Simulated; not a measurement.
# A GaN/AlN heterostructure: alignment and tunnelling, part 2 of 2

Is the second crystal in GaN/AlN a barrier for electrons, for holes, or both? The lead is GaN wurtzite(0001) and the layer set into it AlN wurtzite(0001), on a common net of side 3.22 Å (+0.0 % and +2.9 % against typed lattice constants near PBE's). Layer spacings come from each crystal relaxed along the normal on that net, and the joins take bond lengths estimated from both crystals. The first steps treat the bulk crystals alone. LDA has lattice constants of its own, so the true strain differs.

LDA DFT, plane waves, PAW files (the session's first sound run).

So far. Step 5 (Band edges, strain 0.0288, crystal AlN wurtzite(0001)): The searched edges give 3.55 eV, as on the mesh. Step 9 (Band offsets): The valence offset is -0.56 eV. The program warns that the averaged potential varies by up to 0.91 eV inside a window, over its limit of 0.03 eV, so these middles are not quite bulk-like. The climbs have opposite signs, a built-in field, so the offset depends on where the windows lie.

## 11. Relaxing the interfaces

This step: LDA DFT, plane waves, PAW files.

The stack is relaxed at a fixed cell, since the spacings at the joins were only estimated. The total length stays as laid. The atoms in the middle of the lead are held.

File input.yaml:

```yaml
crystal:
  lattice:
    - [3.22, 0.0, 0.0]
    - [-1.61, 2.7886018002, 0.0]
    - [0.0, 0.0, 34.7132831543]
  atoms:
    - { symbol: "N", position: [0.3333333333, 0.6666666667, 0.0] }
    - { symbol: Ga, position: [0.6666666667, 0.3333333333, 0.0173272185] }
    - { symbol: "N", position: [0.6666666667, 0.3333333333, 0.0732304021] }
    - { symbol: Ga, position: [0.3333333333, 0.6666666667, 0.0905576206] }
    - { symbol: "N", position: [0.3333333333, 0.6666666667, 0.1464608042] }
    - { symbol: Ga, position: [0.6666666667, 0.3333333333, 0.1637880226] }
    - { symbol: "N", position: [0.6666666667, 0.3333333333, 0.2196912063] }
    - { symbol: Ga, position: [0.3333333333, 0.6666666667, 0.2370184247] }
    - { symbol: "N", position: [0.3333333333, 0.6666666667, 0.2929216083] }
    - { symbol: Ga, position: [0.6666666667, 0.3333333333, 0.3102488268] }
    - { symbol: "N", position: [0.6666666667, 0.3333333333, 0.3661520104] }
    - { symbol: Ga, position: [0.3333333333, 0.6666666667, 0.3834792289] }
    - { symbol: "N", position: [0.3333333333, 0.6666666667, 0.4393824125] }
    - { symbol: Ga, position: [0.6666666667, 0.3333333333, 0.456709631] }
    - { symbol: "N", position: [0.6666666667, 0.3333333333, 0.5126128146] }
    - { symbol: Ga, position: [0.3333333333, 0.6666666667, 0.5299400331] }
    - { symbol: "N", position: [0.3333333333, 0.6666666667, 0.5853811211] }
    - { symbol: Al, position: [0.6666666667, 0.3333333333, 0.5997163334] }
    - { symbol: "N", position: [0.6666666667, 0.3333333333, 0.6544072517] }
    - { symbol: Al, position: [0.3333333333, 0.6666666667, 0.6687424639] }
    - { symbol: "N", position: [0.3333333333, 0.6666666667, 0.7234333822] }
    - { symbol: Al, position: [0.6666666667, 0.3333333333, 0.7377685945] }
    - { symbol: "N", position: [0.6666666667, 0.3333333333, 0.7924595128] }
    - { symbol: Al, position: [0.3333333333, 0.6666666667, 0.806794725] }
    - { symbol: "N", position: [0.3333333333, 0.6666666667, 0.8614856433] }
    - { symbol: Al, position: [0.6666666667, 0.3333333333, 0.8758208556] }
    - { symbol: "N", position: [0.6666666667, 0.3333333333, 0.9305117739] }
    - { symbol: Al, position: [0.3333333333, 0.6666666667, 0.9448469861] }
kpoints:
  mp_grid: { grid: [12, 12, 1] }
scf:
  occupations: { method: fixed }
  max_iter: 120
hamiltonian:
  xc: lda
output:
  eigenvalues: false
  forces: true
relax:
  f_tol: 0.03
  max_steps: 40
  constraints: [{ sites: [4, 5, 6, 7, 8, 9, 10, 11] }]
```

On the command line:

```
$ dft run input.yaml --threads 4 --pin off --max-ram 16384MiB --backend cpu --events-out ev --progress --plain --runs-dir out
```

The job ended after 48 s (4 threads of Arm Neoverse V2, shared host; peak memory 1.2 GiB; 3.2 min of CPU time).

Step by step:

| step | energy less that of the first step (eV) | largest force component (eV/Å) |
| --- | --- | --- |
| 1 | 0.0000 | 0.6422 |
| 2 | -0.0465 | 0.2876 |
| 3 | -0.0561 | 0.0428 |
| 4 | -0.0563 | 0.0182 |

The run keeps the 6 symmetry operations that it works with, so distortions that break them were not tested.

The atoms that moved most (Å):

```csv
atom,dx,dy,dz,length
Al28,0.000,0.000,0.054,0.054
Al26,0.000,0.000,0.047,0.047
Al24,0.000,0.000,0.039,0.039
Al22,0.000,0.000,0.032,0.032
Ga16,0.000,0.000,-0.028,0.028
Al20,0.000,0.000,0.025,0.025
N27,0.000,0.000,0.025,0.025
N1,0.000,0.000,0.023,0.023
```

Final coordinates:

```xyz
28
Lattice="3.2200 0.0000 0.0000 -1.6100 2.7886 0.0000 0.0000 0.0000 34.7133" Properties=species:S:1:pos:R:3 pbc="T T T"
N     0.0000    1.8591    0.0234
Ga    1.6100    0.9295    0.6152
N     1.6100    0.9295    2.5598
Ga    0.0000    1.8591    3.1415
N     0.0000    1.8591    5.0841
Ga    1.6100    0.9295    5.6856
N     1.6100    0.9295    7.6262
Ga    0.0000    1.8591    8.2277
N     0.0000    1.8591   10.1683
Ga    1.6100    0.9295   10.7698
N     1.6100    0.9295   12.7103
Ga    0.0000    1.8591   13.3118
N     0.0000    1.8591   15.2555
Ga    1.6100    0.9295   15.8374
N     1.6100    0.9295   17.7828
Ga    0.0000    1.8591   18.3681
N     0.0000    1.8591   20.3141
Al    1.6100    0.9295   20.8338
N     1.6100    0.9295   22.7121
Al    0.0000    1.8591   23.2395
N     0.0000    1.8591   25.1160
Al    1.6100    0.9295   25.6427
N     1.6100    0.9295   27.5192
Al    0.0000    1.8591   28.0459
N     0.0000    1.8591   29.9223
Al    1.6100    0.9295   30.4492
N     1.6100    0.9295   32.3258
Al    0.0000    1.8591   32.8526
```

Numbers from this step:

```yaml
free_energy: -37995.0133 eV
fermi_energy: 8.753 eV
```

The largest force component on a free atom ends at 0.018 eV/Å.

## 12. T(E) with relaxed joins

This step: LDA DFT, plane waves, PAW files; ballistic transmission by layer matching, the first crystal as both leads.

T(E) again on the relaxed positions.

File input.yaml:

```yaml
crystal:
  lattice:
    - [3.22, 0.0, 0.0]
    - [-1.61, 2.7886018002, 0.0]
    - [0.0, 0.0, 34.7132831543]
  atoms:
    - { symbol: "N", position: [0.3333333333, 0.6666666667, 0.0006728599] }
    - { symbol: Ga, position: [0.6666666667, 0.3333333333, 0.0177221568] }
    - { symbol: "N", position: [0.6666666667, 0.3333333333, 0.0737399684] }
    - { symbol: Ga, position: [0.3333333333, 0.6666666667, 0.0904993848] }
    - { symbol: "N", position: [0.3333333333, 0.6666666667, 0.1464608042] }
    - { symbol: Ga, position: [0.6666666667, 0.3333333333, 0.1637880226] }
    - { symbol: "N", position: [0.6666666667, 0.3333333333, 0.2196912063] }
    - { symbol: Ga, position: [0.3333333333, 0.6666666667, 0.2370184247] }
    - { symbol: "N", position: [0.3333333333, 0.6666666667, 0.2929216083] }
    - { symbol: Ga, position: [0.6666666667, 0.3333333333, 0.3102488268] }
    - { symbol: "N", position: [0.6666666667, 0.3333333333, 0.3661520104] }
    - { symbol: Ga, position: [0.3333333333, 0.6666666667, 0.3834792289] }
    - { symbol: "N", position: [0.3333333333, 0.6666666667, 0.4394709253] }
    - { symbol: Ga, position: [0.6666666667, 0.3333333333, 0.4562350082] }
    - { symbol: "N", position: [0.6666666667, 0.3333333333, 0.5122754001] }
    - { symbol: Ga, position: [0.3333333333, 0.6666666667, 0.5291371707] }
    - { symbol: "N", position: [0.3333333333, 0.6666666667, 0.5851973031] }
    - { symbol: Al, position: [0.6666666667, 0.3333333333, 0.6001674293] }
    - { symbol: "N", position: [0.6666666667, 0.3333333333, 0.6542773893] }
    - { symbol: Al, position: [0.3333333333, 0.6666666667, 0.6694693548] }
    - { symbol: "N", position: [0.3333333333, 0.6666666667, 0.7235274088] }
    - { symbol: Al, position: [0.6666666667, 0.3333333333, 0.7386991131] }
    - { symbol: "N", position: [0.6666666667, 0.3333333333, 0.7927561681] }
    - { symbol: Al, position: [0.3333333333, 0.6666666667, 0.8079292263] }
    - { symbol: "N", position: [0.3333333333, 0.6666666667, 0.8619841877] }
    - { symbol: Al, position: [0.6666666667, 0.3333333333, 0.8771622403] }
    - { symbol: "N", position: [0.6666666667, 0.3333333333, 0.9312228179] }
    - { symbol: Al, position: [0.3333333333, 0.6666666667, 0.9463993179] }
kpoints:
  mp_grid: { grid: [12, 12, 1] }
scf:
  occupations: { method: fixed }
  max_iter: 120
hamiltonian:
  xc: lda
output:
  eigenvalues: true
  transmission:
    leads: [[6, 10]]
    kpoints: [[0.0, 0.0]]
    e_range: [-1.5, 3.9]
    de: 0.07
  write_potential: true
  write_density: true
  volumetric_format: npy
checkpoint:
  write: relaxed.run
  compress: false
  write_wavefunctions: false
```

Elapsed: 26 s, on 4 threads; peak memory 1.3 GiB; 1.7 min of CPU time.

The run converged, but its result is set aside: the leads' potential steps by 475 meV from one period to the next, far too much for a lead.

## 13. Band offsets on the relaxed joins

This step: Band offsets by the line-up of averaged potentials, LDA DFT, plane waves, PAW files.

The spacings at the joins set the interface dipole, so the alignment is repeated on the relaxed stack.

File align.yaml:

```yaml
offset:
  left: { bulk: { run: GaN.run }, window: [5.502, 12.276], period: 5.0841 }
  right: { bulk: { run: AlN.run }, window: [23.92, 28.718], period: 4.7922 }
  interface: { run: relaxed.run, axis: 3 }
```

On the command line:

```
$ dft align-bands align.yaml -- --threads 4 --pin off
```

Wall time 0.37 s (4 threads).

Numbers from this step:

```yaml
valence_band_offset: -0.3385 eV
conduction_band_offset: 1.335 eV
line_up_of_the_mean_potentials: 0.1055 eV
climb_of_the_potential_across_the_left_window: -0.6072 eV
climb_of_the_potential_across_the_right_window: 0.4829 eV
```

The valence offset is -0.34 eV. The program warns that the averaged potential varies by up to 0.61 eV inside a window, over its limit of 0.03 eV, so these middles are not quite bulk-like. The climbs have opposite signs, a built-in field, so the offset depends on where the windows lie. By hand: the valence edge lies +4.271 eV from the mean potential in the first crystal and +3.827 eV in the second, and the means differ by +0.105 eV across the join, so the offset is (+3.827) − (+4.271) + (+0.105) = -0.339 eV.

## 14. A repeat with changed settings

This step: LDA DFT, plane waves, PAW files; ballistic transmission by layer matching, the first crystal as both leads; changed: output.transmission.kpoints = null, output.transmission.kmesh = [8, 8, 1].

System of this step: GaN (16) / AlN (4). The cell holds 20 atoms: 10 N, 8 Ga and 2 Al. Its edges and angles: a = 3.220 Å, b = 3.220 Å, c = 25.129 Å, α = 90.0°, β = 90.0°, γ = 120.0°. Regions: 0: GaN, 16 atoms (8 N and 8 Ga); 1: AlN, 4 atoms (2 N and 2 Al). The structure's axis is c.

This run repeats an earlier one, its twin (the barrier run, GaN 16 / AlN 4), with two settings changed (output.transmission.kpoints, output.transmission.kmesh; files written aside). The setting was drawn as a possible misstep, on purpose. Where the input is shown as a difference, that is against the step before, not the twin.

File input.yaml:

```yaml
crystal:
  lattice:
    - [3.22, 0.0, 0.0]
    - [-1.61, 2.7886018002, 0.0]
    - [0.0, 0.0, 25.1287886949]
  atoms:
    - { symbol: "N", position: [0.3333333333, 0.6666666667, 0.0] }
    - { symbol: Ga, position: [0.6666666667, 0.3333333333, 0.0239360778] }
    - { symbol: "N", position: [0.6666666667, 0.3333333333, 0.1011615687] }
    - { symbol: Ga, position: [0.3333333333, 0.6666666667, 0.1250976465] }
    - { symbol: "N", position: [0.3333333333, 0.6666666667, 0.2023231373] }
    - { symbol: Ga, position: [0.6666666667, 0.3333333333, 0.2262592151] }
    - { symbol: "N", position: [0.6666666667, 0.3333333333, 0.303484706] }
    - { symbol: Ga, position: [0.3333333333, 0.6666666667, 0.3274207838] }
    - { symbol: "N", position: [0.3333333333, 0.6666666667, 0.4046462747] }
    - { symbol: Ga, position: [0.6666666667, 0.3333333333, 0.4285823525] }
    - { symbol: "N", position: [0.6666666667, 0.3333333333, 0.5058078433] }
    - { symbol: Ga, position: [0.3333333333, 0.6666666667, 0.5297439211] }
    - { symbol: "N", position: [0.3333333333, 0.6666666667, 0.606969412] }
    - { symbol: Ga, position: [0.6666666667, 0.3333333333, 0.6309054898] }
    - { symbol: "N", position: [0.6666666667, 0.3333333333, 0.7081309807] }
    - { symbol: Ga, position: [0.3333333333, 0.6666666667, 0.7320670585] }
    - { symbol: "N", position: [0.3333333333, 0.6666666667, 0.8086542037] }
    - { symbol: Al, position: [0.6666666667, 0.3333333333, 0.8284570794] }
    - { symbol: "N", position: [0.6666666667, 0.3333333333, 0.904007929] }
    - { symbol: Al, position: [0.3333333333, 0.6666666667, 0.9238108048] }
kpoints:
  mp_grid: { grid: [12, 12, 1] }
scf:
  occupations: { method: fixed }
  max_iter: 120
hamiltonian:
  xc: lda
output:
  eigenvalues: true
  transmission:
    leads: [[6, 10]]
    e_range: [-1.5, 3.9]
    de: 0.07
    kmesh: [8, 8, 1]
  write_potential: true
  write_density: true
  volumetric_format: npy
```

On the command line:

```
$ dft run input.yaml --threads 4 --pin off --max-ram 16384MiB --backend cpu --events-out ev --progress --plain --runs-dir out
```

Wall time 0.02 s (4 threads); peak memory 0.022 GiB.

The program refused the input before any cycle.

The program's message: “Error: YAML parse error: error: line 40 column 5: invalid length 3, expected a tuple of size 2”

The change that led to it: output.transmission.kpoints = null and output.transmission.kmesh = [8, 8, 1].

## 15. A check of the settings

This step: LDA DFT, plane waves, PAW files; ballistic transmission by layer matching, the first crystal as both leads; changed: scf.lower_state_search = "off".

This run repeats an earlier one, its twin (the barrier run, GaN 16 / AlN 4), with one setting changed (scf.lower_state_search; files written aside). It is meant to test how the run responds. Where the input is shown as a difference, that is against the step before, not the twin.

Changes to input.yaml since step 14:

```diff
@@ -31,2 +31,3 @@
   max_iter: 120
+  lower_state_search: "off"
 hamiltonian:
@@ -37,5 +38,5 @@
     leads: [[6, 10]]
+    kpoints: [[0.0, 0.0]]
     e_range: [-1.5, 3.9]
     de: 0.07
-    kmesh: [8, 8, 1]
   write_potential: true
```

It took 14 s on 4 threads; peak memory 0.89 GiB.

The run converged, but its result is set aside: the leads' potential steps by 301 meV from one period to the next, far too much for a lead.

## 16. What came out

```yaml
valence_band_offset_barrier_less_lead: -0.557 eV
conduction_band_offset_barrier_less_lead: 1.12 eV
valence_band_offset_relaxed_joins: -0.339 eV
conduction_band_offset_relaxed_joins: 1.34 eV
```

In words: On joins as laid the valence offset is -0.56 eV and the conduction offset +1.12 eV. The second crystal's gap straddles the lead's (type I), so it is a barrier for electrons and for holes. The averaged potential climbs by up to 0.91 eV across a window, a built-in field, so the offset depends on where it is read. The offsets join the lowest edges, whatever their valley, so carriers of one wavevector can meet a higher barrier. On relaxed joins the offsets are -0.34 and +1.34 eV. The averaged potential varies inside a window by more than the smaller offset, so the type isn't settled. A semilocal functional narrows gaps, and that error enters the offsets. The transmission is the mean over the listed wavevectors alone, without spin-orbit coupling.

[Logs are printed without paths, hosts, clocks, repeated set-up lines and the standing remarks that a program may print on its own settings, such as how far it seeks lower states.]

[Hosts, paths, dates, database ids (printed as entryN), source tags and the programs' standing remarks are cut or masked in the printed files.]
